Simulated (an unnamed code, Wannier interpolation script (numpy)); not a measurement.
**2H RuF2 monolayer: anomalous Hall and Nernst conductivities from Wannier functions**

How large a transverse current does the Berry curvature of 2H RuF2 monolayer drive, and how does it follow the filling?

Program: the unnamed code. Level of theory: PBE, plane waves, spinors with spin–orbit coupling; Wannier interpolation. Results are calculated unless marked as measured.

### 1. Starting point

The cell holds 3 atoms: 1 Ru and 2 F. Its edges and angles: a = 2.586 Å, b = 2.586 Å, c = 15.630 Å, α = 90.0°, β = 90.0°, γ = 120.0°. own sheet built from covalent radii, 13 A of vacuum; start for a relaxation. Vacuum lies along c.

 

### 2. Coarse relaxation

The built sheet is only a guess, so atoms and in-plane cell are relaxed first, cheaply: no spin–orbit coupling and a coarse mesh. The height of the cell is held.

Contents of input.yaml:

```yaml
crystal:
  lattice:
    - [2.58622, 0.0, 0.0]
    - [-1.29311, 2.239732, 0.0]
    - [0.0, 0.0, 15.63]
  atoms:
    - { symbol: Ru, position: [0.0, 0.0, 0.5], spin: 2.0 }
    - { symbol: F, position: [0.33333333, 0.66666667, 0.58410816] }
    - { symbol: F, position: [0.33333333, 0.66666667, 0.41589184] }
magnetization:
  spin_polarized: true
kpoints:
  mp_grid: { grid: [8, 8, 1] }
scf:
  occupations: { method: fermi_dirac, width: 0.05 }
  max_iter: 100
hamiltonian:
  xc: pbe
relax:
  adjacent_minimum: "off"
  f_tol: 0.05
  max_steps: 40
  cell: { fix: [c, alpha, beta] }
```

The run is started by

```bash
> dft run input.yaml --threads 4 --pin off --max-ram 10240MiB --backend cpu --events-out ev --progress --plain --runs-dir out
```

Numbers of over 12 decimals in the logs are rounded to 6 here.

Log:

```text
Engine: dft, aarch64-unknown-linux-gnu
Pseudopotentials: kind: paw
Pseudopotential: Ru, paw, valence charge 16, recommended cutoff 420 eV (normal), Ru.paw
Pseudopotential: F, paw, valence charge 7, recommended cutoff 420 eV (normal), F.paw
Functional definition: PBE
  parameter kappa = 0.804
  parameter beta = 0.066725
[...]
cell:  # Å, volume = 130.0644 Å³
    - [3.099806, -1.9006497628037513e-17, 0]
    - [-1.549903, 2.684511, 0]
    - [0, 0, 15.63]
  atoms:
    - { symbol: Ru, position: [3.7007434429898756e-17, 3.2895496857430804e-17, 0.5] }
    - { symbol: F, position: [0.333333, 0.666667, 0.587917] }
    - { symbol: F, position: [0.333333, 0.666667, 0.412083] }
[key lines of the parts left out:]
SCF converged after 8 iterations
Magnetization: 3.9999 μB (17.0000 up, 13.0000 down)
Free energy (F): -7492.211201 eV
Fermi energy:    -2.020584 eV
P = ⅓ Tr σ = 0.0227 GPa (0.227 kbar)
```

Wall time 23 s (4 threads of Arm Neoverse V1, shared host); peak memory 0.44 GiB; 82 s of CPU time.

Step by step:

| step | energy less that of the first step (eV) | largest force component (eV/Å) | pressure (GPa) | volume (Å³) |
| --- | --- | --- | --- | --- |
| 1 | 0.0000 | 7.2331 | 29.54 | 90.54 |
| 2 | -2.2201 | 2.1469 | 8.31 | 99.65 |
| 3 | -2.5071 | 0.7161 | 2.67 | 103.16 |
| 4 | -2.5489 | 0.1938 | -0.17 | 105.85 |
| 5 | -2.5637 | 0.2267 | -0.08 | 108.12 |
| 6 | -2.6186 | 0.0447 | -1.40 | 117.05 |
| 7 | -2.6233 | 0.0678 | 0.37 | 112.64 |
| 8 | -2.6292 | 0.0301 | -0.45 | 115.27 |
| 9 | -2.6301 | 0.0080 | -0.40 | 114.89 |
| 10* | -2.8644 | 0.0007 | 2.36 | 114.89 |
| 11 | -2.9573 | 0.3182 | 1.74 | 122.67 |
| 12 | -2.9751 | 0.0529 | 0.22 | 127.67 |
| 13 | -2.9740 | 0.0049 | 0.01 | 128.18 |
| 14* | -3.0147 | 0.0075 | 0.26 | 128.18 |
| 15 | -3.0150 | 0.0004 | 0.07 | 129.55 |
| 16 | -3.0145 | 0.0016 | 0.01 | 130.06 |
| 17* | -3.0170 | 0.0019 | 0.02 | 130.06 |

Relaxation steps marked * repeat the geometry before them on a plane-wave basis chosen anew for their cell, so energy and pressure can jump there. Relaxation step 7 was tried and not accepted.

The run keeps the 12 symmetry operations that it works with, so distortions that break them were not tested.

| cell as run | before | after | change |
| --- | --- | --- | --- |
| a (Å) | 2.586 | 3.100 | +19.9 % |
| b (Å) | 2.586 | 3.100 | +19.9 % |

The atoms that moved most (Å, along periodic axes as changes of fractional coordinates times the final cell, across vacuum about the mean position):

| atom | dx | dy | dz | length |
| --- | --- | --- | --- | --- |
| F2 | 0.000 | 0.000 | 0.060 | 0.060 |
| F3 | 0.000 | 0.000 | -0.060 | 0.060 |

The relaxed structure:

```xyz
3
Lattice="3.0998 0.0000 0.0000 -1.5499 2.6845 0.0000 0.0000 0.0000 15.6300" Properties=species:S:1:pos:R:3
Ru    0.0000    0.0000    7.8150
F     0.0000    1.7897    9.1891
F     0.0000    1.7897    6.4409
```

### 3. Relaxation

A finer mesh and a tighter force limit carry the relaxation on; a new start also renews the basis for the changed cell.

input.yaml, the sections that differ from step 2:

```yaml
crystal:
  lattice:
    - [3.0998058069, 0.0, 0.0]
    - [-1.5499029035, 2.6845105756, 0.0]
    - [0.0, 0.0, 15.63]
  atoms:
    - { symbol: Ru, position: [0.0, 0.0, 0.5], spin: 2.0 }
    - { symbol: F, position: [0.3333333333, 0.6666666667, 0.5879171975] }
    - { symbol: F, position: [0.3333333333, 0.6666666667, 0.4120828025] }
kpoints:
  mp_grid: { grid: [9, 9, 1] }
relax:
  adjacent_minimum: "off"
  f_tol: 0.01
  max_steps: 60
  cell: { fix: [c, alpha, beta] }
# magnetization, scf, hamiltonian: as in step 2
```

Log:

```text
[...]
Crystal: 3 atoms, lattice volume = 130.064 Å³
Basis set: ecut = 420 eV, 2549 PW (Γ), exchange–correlation on 48×48×216 points (8 copies of the dense FFT grid, shifted against one another)
Bands: 20, of which v1, the nominal top of the filled ones, is band 15 counted from 1 (14 counted from 0)
Symmetry: 12 space group operations
[...]
--- Relaxed structure (1 steps of the walk, 1 accepted, 1 SCFs on fresh bases) ---
[...]
cell:  # Å, volume = 130.0644 Å³
    - [3.099806, 2.8867587328877505e-11, 0.0]
    - [-1.549903, 2.684511, 0.0]
    - [0.0, 0.0, 15.63]
  atoms:
    - { symbol: Ru, position: [0.0, -2.8783559898885975e-17, 0.500000] }
    - { symbol: F, position: [0.333333, 0.666667, 0.587917] }
    - { symbol: F, position: [0.333333, 0.666667, 0.412083] }
[key lines of the parts left out:]
SCF converged after 6 iterations
Magnetization: 3.9999 μB (17.0000 up, 13.0000 down)
Free energy (F): -7492.211215 eV
Fermi energy:    -2.019901 eV
P = ⅓ Tr σ = 0.0226 GPa (0.226 kbar)
```

It took 4 s on 4 threads; peak memory 0.41 GiB; 14 s of CPU time.

Little changed from the start: no atom moved by 0.005 Å and no cell edge by 0.1 %.

The relaxations use PAW potentials, the runs below norm-conserving ones.

### 4. Self-consistent run

Anomalous and spin Hall currents need spin–orbit coupling here, so the states are spinors from the start. The run fixes the density and the energy scale for the windows of the Wannier step. With the coupling on, the direction of the moments lowers the symmetry and decides which components may be finite. A path through the zone is solved too, as a test for the model.

Starting order: parallel moments, majority spin along (0.00, 0.00, 1.00).

Contents of input.yaml:

```yaml
crystal:
  lattice:
    - [3.0998058069, 0.0, 0.0]
    - [-1.5499029035, 2.6845105756, 0.0]
    - [0.0, 0.0, 15.63]
  atoms:
    - { symbol: Ru, position: [0.0, 0.0, 0.5], spin: 2.0, spin_axis: [0.0, 0.0, 1.0] }
    - { symbol: F, position: [0.3333333333, 0.6666666667, 0.5879171975] }
    - { symbol: F, position: [0.3333333333, 0.6666666667, 0.4120828025] }
kpoints:
  mp_grid: { grid: [8, 8, 1] }
  band_path:
    path:
      - [0.0, 0.0, 0.0]
      - [0.5, 0.0, 0.0]
      - [0.3333333333, 0.3333333333, 0.0]
      - [0.0, 0.0, 0.0]
    npoints: 15
scf:
  occupations: { method: fermi_dirac, width: 0.05 }
  n_extra_bands: 8
  max_iter: 120
hamiltonian:
  xc: pbe
  pseudopotentials: { kind: nc_fr }
magnetization:
  noncollinear: true
  spin_orbit: true
basis:
  ecutwfc: 910.0
output:
  write_bands: true
  eigenvalues: true
checkpoint:
  write: ck
```

Log:

```text
Warning: basis.ecutwfc = 910 eV is below the records' recommended 1142.878222 eV, and the density's cutoff is lower with it unless basis.ecutrho_ratio is high enough to keep the records' density cutoff: compare with a run at a higher cutoff
[...]
Crystal: 3 atoms, lattice volume = 130.064 Å³
Basis set: ecut = 910 eV, 8147 PW (Γ)
Bands: 38, of which v1, the nominal top of the filled ones, is band 30 counted from 1 (29 counted from 0)
Symmetry: 6 space group operations + 6 with time reversal
[...]
k-points: 15 of 64 (time reversal used)
Projection manifold: j_resolved (fully-relativistic pseudo-atomic orbitals)
[...]
Starting moments: Σ|m| = 2 μB on 1 of 3 sites
[...]
SCF iter   1: F=—  HF=-4091.273979 eV  |F-HF|=—  |Δ(HF+E_count)|=         —  Δρ=7.33e-2  dr2=8.32e0  dr2_m=6.73e-1  ethr=3.10e-3  |M|=3.36e0 ∫|m|=3.36e0 μB  |m|>n=1.8e-1 m-floor=1.8e-1 τ_xc=0.0e0 mc-row=1.8e-1  β_m=1.00  ⟨swp⟩=13.5  Hψ=3743  notcnv=0
[...]
SCF iter  10: F=—  HF=-4089.833288 eV  |F-HF|=—  |Δ(HF+E_count)|=   1.89e-4  Δρ=1.39e-4  dr2=3.94e-7  dr2_m=1.05e-5  ethr=1.92e-8  |M|=3.97e0 ∫|m|=4.00e0 μB  |m|>n=1.2e-2 m-floor=1.2e-2 τ_xc=1.7e-2 mc-row=1.2e-2 uncertified=6289  β_m=0.30  ⟨swp⟩=2.5  Hψ=979  notcnv=0  defer=19
[...]
spin-set hold released at iteration 10 (site moments contracting): the magnetisation degrees of freedom join the quasi-Newton model from the next iteration; the mixer history was flushed
SCF iter  11: F=—  HF=-4089.833291 eV  |F-HF|=—  |Δ(HF+E_count)|=   2.36e-6  Δρ=1.14e-4  dr2=1.62e-7  dr2_m=7.19e-6  ethr=3.33e-10  |M|=3.97e0 ∫|m|=4.00e0 μB  |m|>n=1.2e-2 m-floor=1.2e-2 τ_xc=1.7e-2 mc-row=1.2e-2 uncertified=3439  β_m=0.65  ⟨swp⟩=15.6  Hψ=2746  notcnv=0
[...]
SCF iter  15: F=-4089.833296 eV  HF=-4089.833296 eV  |F-HF|=5.42e-10  |Δ(HF+E_count)|=   1.70e-8  Δρ=9.24e-7  dr2=8.98e-10  dr2_m=2.48e-10  ethr=6.67e-12  |M|=3.97e0 ∫|m|=4.00e0 μB  |m|>n=1.2e-2 m-floor=1.2e-2 τ_xc=1.9e-2 mc-row=1.2e-2 uncertified=36  ⟨swp⟩=4.9  Hψ=2141  notcnv=0
SCF 1 converged in 15 iterations: F = -4089.833296 eV  dr2 = 8.98e-10
NSCF: frozen V_eff on 46 k-points
SCF converged after 15 iterations
Magnetization: |M| = 3.9747 μB,  M = (+0.0000, +0.0000, +3.9747) μB
Absolute magnetization: 4.0000 μB (∫|m|)
  site 0: m = (-0.0000, +0.0000, +2.8904) μB, |m| = 2.8904 μB  (R = 0.93 Å)
  site 1: m = (+0.0000, -0.0000, +0.2602) μB, |m| = 0.2602 μB  (R = 0.93 Å)
  site 2: m = (-0.0000, -0.0000, +0.2602) μB, |m| = 0.2602 μB  (R = 0.93 Å)
Free energy (F): -4089.833296 eV
[...]
Internal energy: -4089.833234 eV  (E = F + TS)
E sigma→0 (E₀):  -4089.833265 eV
Entropy (-TS):   -0.000061 eV (-0.020 meV/atom)
Fermi energy:    -2.039586 eV
[...]
--- Band table (eV; the first three rows and the last of 15) ---
  k-point 0: bands = [... 26 lower, -3.5375, -3.3588, -3.2069, -2.5710, -1.7526, -1.5481, -0.8381, -0.6321, ... 4 higher]
  k-point 1: bands = [... 26 lower, -3.4448, -3.3786, -3.1367, -2.7448, -1.6141, -1.4263, -0.7156, -0.4511, ... 4 higher]
  k-point 2: bands = [... 26 lower, -3.3501, -3.2696, -3.0916, -2.8158, -1.2964, -1.1153, -0.7901, -0.2413, ... 4 higher]
  k-point 14: bands = [... 26 lower, -3.1254, -2.7996, -2.6639, -2.4075, -1.2902, -0.6198, -0.4018, -0.0876, ... 4 higher]
```

It took 56 s on 4 threads; peak memory 1.3 GiB; 3.7 min of CPU time.

This step gave:

| Property | Result |
| --- | --- |
| Fermi energy | -2.040 eV |
| gap, the smaller of mesh and path | 0.655 eV |
| magnetization | 3.975 μB |

Spin moment about the atom, smooth weight 0.5 Å wide by atom:

| atom | x (μB) | y (μB) | z (μB) | size |
| --- | --- | --- | --- | --- |
| Ru1 | 0.00 | 0.00 | 2.90 | 2.90 |
| F2 | 0.00 | 0.00 | 0.46 | 0.46 |
| F3 | 0.00 | 0.00 | 0.46 | 0.46 |

The run ends ferromagnetic, in the typed pattern.

The cutoff lies under the one recommended for these potentials, to save time; total energies need not be converged at it.

### 5. Topological invariants

The run restarts from the converged density, follows the filled states over planes of the zone, and reads parities where the symmetry of the state allows it.

input.yaml, the sections that differ from step 4:

```yaml
kpoints:
  mp_grid: { grid: [8, 8, 1] }
checkpoint:
  read: ck
output:
  topological_invariants: true
# crystal, scf, hamiltonian, magnetization, basis: as in step 4
```

Log:

```text
[...]
Crystal: 3 atoms, lattice volume = 130.064 Å³
Basis set: ecut = 910 eV, 8147 PW (Γ)
Bands: 38, of which v1, the nominal top of the filled ones, is band 30 counted from 1 (29 counted from 0)
Symmetry: 6 space group operations + 6 with time reversal
[...]
k-points: 15 of 64 (time reversal used)
[...]
the run has no time-reversal symmetry; each plane has a Chern number C
  bands 30 and 31 are separated throughout the plane, as estimated from the states at the SCF's k-points
  smallest direct gap kept (no minimum is searched for): 0.8184 eV, known to 2.1e-4 eV, at k = (0.0000, 0.0000, 0.0000) in reciprocal vectors
  plane       C
  k3 = 0      0
[key lines of the parts left out:]
Converged-ψ floor refinement (derivative, response, wavefunction or occupation consumer): ⟨swp⟩=9.9  Hψ=2531  notcnv=0
SCF converged after 3 iterations
Magnetization: |M| = 3.9747 μB,  M = (+0.0000, -0.0000, +3.9747) μB
Free energy (F): -4089.833296 eV
Fermi energy:    -2.039544 eV
```

It took 56 s on 4 threads; peak memory 1.3 GiB; 3.5 min of CPU time.

Planes of the zone:

| normal | place | result |
| --- | --- | --- |
| b3 | centre | Chern number 0 |

All planes carry Chern number 0, so the filled bands give no quantised Hall current.

### 6. The Wannier set

Hall sums need up to millions of k-points, far too many to solve directly. Wannier functions carry the Hamiltonian from a coarse mesh to any point. States in the frozen window are kept exactly on the mesh, and the wide outer window gives the s and p orbitals states to project on.

Trial orbitals: Ru 5s, Ru 4d, F 2s and F 2p (28 spinor functions). The windows are counted from -2.08 eV, midway between the highest filled and the lowest empty state of the run before: outer to 13.6 eV above it, frozen to 1.8 eV.

input.yaml, the sections that differ from step 5:

```yaml
checkpoint:
  read: ck
  post_process_only: true
output:
  wannier:
    kmesh: [5, 5, 1]
    projections:
      - { species: Ru, l: s, shell: 5 }
      - { species: Ru, l: d, shell: 4 }
      - { species: F, l: s, shell: 2 }
      - { species: F, l: p, shell: 2 }
    seedname: w
    disentanglement:
      window: [-25.87, 11.49]
      frozen_window: [-25.87, -0.27]
      conv_tol: 1.0e-07
      mix: 0.5
    minimise: true
    conv_tol: 1.0e-05
    max_iter: 1500
    write_tb: true
    ahc: { kmesh: [20, 20, 1], sigma_tolerance_s_per_cm: 50.0 }
# crystal, kpoints, scf, hamiltonian, magnetization, basis: as in step 5
```

Log:

```text
[...]
Crystal: 3 atoms, lattice volume = 130.064 Å³
Basis set: ecut = 910 eV, 8147 PW (Γ)
Bands: 38, of which v1, the nominal top of the filled ones, is band 30 counted from 1 (29 counted from 0)
Symmetry: 6 space group operations + 6 with time reversal
[...]
k-points: 15 of 64 (time reversal used)
Projection manifold: j_resolved (fully-relativistic pseudo-atomic orbitals)
[...]
SCF 1: post-processed at a frozen density
[...]
WARN: eigensolver did not converge (k=0): 2 band(s) unlocked after 20 sweeps at ethr=1.61e-12 eV (storage-precision floor; scheduled 1.00e-12 eV) (lowest unlocked band 36, counted from 0; max residual 2.76e-3 eV among the unlocked bands, 2.76e-3 eV over every band; other slots of this pass that fall short are told together in one closing line; warning suppressed until the next SCF loop or pass starts)
WARN: eigensolver did not converge in 9 slots of this pass, the one above among them; of largest residual over every band (k=3): 2 band(s) unlocked (lowest unlocked band 36, counted from 0; max residual 4.32e-1 eV among the unlocked bands, 4.32e-1 eV over every band); of lowest unlocked band (k=0): band 36
the Wannier pass solved 9 of the 25 points of its mesh, and has the states at the others by symmetry: states obtained by the crystal's operations at points that were solved too leave a residual of 2.91e-13 eV (read by the count's bands and the next), within 1.11e-5 eV
[...]
post-processed at a frozen density (a non-self-consistent diagonalisation pass)
Frozen density: held to its close (this run's Kohn–Sham map moves it by 1.002 times the closing residual that it is held to, a close tighter than 2.5e-8 e/Å³ being held as that figure; up to 4 times is held)
Magnetization: |M| = 3.9747 μB,  M = (+0.0000, -0.0000, +3.9747) μB
Absolute magnetization: 4.0000 μB (∫|m|)
  site 0: m = (+0.0000, -0.0000, +2.8904) μB, |m| = 2.8904 μB  (R = 0.93 Å)
  site 1: m = (+0.0000, +0.0000, +0.2602) μB, |m| = 0.2602 μB  (R = 0.93 Å)
  site 2: m = (-0.0000, -0.0000, +0.2602) μB, |m| = 0.2602 μB  (R = 0.93 Å)
Free energy (F): -4089.833296 eV
[...]
Internal energy: -4089.833234 eV  (E = F + TS)
E sigma→0 (E₀):  -4089.833265 eV
Entropy (-TS):   -0.000061 eV (-0.020 meV/atom)
Fermi energy:    -2.039586 eV
[...]
--- Band table (eV; the first three rows and the last of 15) ---
  k-point 0: bands = [... 26 lower, -3.5375, -3.3588, -3.2069, -2.5710, -1.7526, -1.5481, -0.8381, -0.6321, ... 4 higher]
  k-point 1: bands = [... 26 lower, -3.4448, -3.3786, -3.1367, -2.7448, -1.6141, -1.4263, -0.7156, -0.4511, ... 4 higher]
  k-point 2: bands = [... 26 lower, -3.3501, -3.2696, -3.0916, -2.8158, -1.2964, -1.1153, -0.7901, -0.2413, ... 4 higher]
  k-point 14: bands = [... 26 lower, -3.1254, -2.7996, -2.6639, -2.4075, -1.2902, -0.6198, -0.4018, -0.0876, ... 4 higher]
Wannier search: line search 1 of at most 1500: gauge-dependent spread (as the search counts it) 3.3119857 Å², largest recent change 8.6e-1 Å² and fall left 2.5e-3 Å² against conv_tol 1.0e-5 Å², 0 stops escaped
WARN: <dir> 484 periodic images of 476 elements of H(R) lie 4.88e-4 to 1.95e-3 Å beyond their element's nearest image, near the 9.77e-4 Å window within which an element is shared among its images; whether they share it moves the interpolated H(k) by 1.5e-2 eV (Frobenius norm, root mean square over the Brillouin zone); at the model's own mesh points H(k) does not change
```

Run time: 86 s. Hardware: 4 threads; peak memory 1.2 GiB; 5.5 min of CPU time.

This step gave:

- gauge-invariant spread: 16.14 Å²
- total spread: 18.17 Å²
- line searches of the spread: 41
- subspace iterations: 20
- mean miss of frozen states between mesh points: 6.62e-4 eV

w.ahc.toml

```text
mesh = [20, 20, 1]
sigma_tolerance_s_per_cm = 50.0
# the errors of sigma are of its sum over the zone: they say nothing of the Wannier model that is summed
dis_n_iter = 20
dis_converged = true
minimise_n_iter = 41
minimise_converged = true
minimise_end = "settled"
b_vectors_match_mmn = true
fermi_source = "analysis-mesh-mid-gap"
analysis_mesh_band_edges_ev = [-2.4244, -1.7525]
solved_points_band_edges_ev = [-2.3952, -1.7525]

[[fermi]]
fermi_ev = -2.0885
sigma_source = "chern-numbers"
sigma_s_per_cm = [0.0000, 0.0000, 0.0000]
n_filled_bands = 30
chern_numbers = [0, 0, 0]

[fermi.scan]
fermi_ev = -2.0885
bz_sum = "uniform"
sigma_s_per_cm = [-0.0000, 0.0000, -0.0000]
sigma_error_s_per_cm = [0.0001, 0.0001, 0.2755]
stratified_sigma_s_per_cm = [-0.0000, -0.0001, 0.2755]
stratified_standard_error_s_per_cm = [0.0001, 0.0001, 0.2191]
near_crossing_error_s_per_cm = 0.0000
filled_states_min_max = [22, 22]
cells_refined = 0

[fermi.scan.terms_ang2]
omega_bar = [-0.0000, -0.0000, 0.0120]
d_a = [0.0000, 0.0000, -0.0120]
d_d = [0.0000, 0.0000, 0.0000]
```

The run warns that some states missed the solver's threshold; the test on the path below shows whether that reached the model.

(Part 1 of 2 ends here.)

[Logs and program files are shortened in this print: banners, set-up blocks, solver, clock and traceback lines can be left out without a mark of their own.]

[Logs are printed without paths, hosts, clocks, repeated set-up lines and the standing remarks that a program may print on its own settings, such as how far it seeks lower states.]

[Hosts, paths, dates, database ids (printed as entryN), source tags and the programs' standing remarks are cut or masked in the printed files.]

[Where a cell is said to come from a database of computed structures, the database is the Materials Project.]

[Lattice constants of own cells that a recipe calls measured were typed without a cited source.]
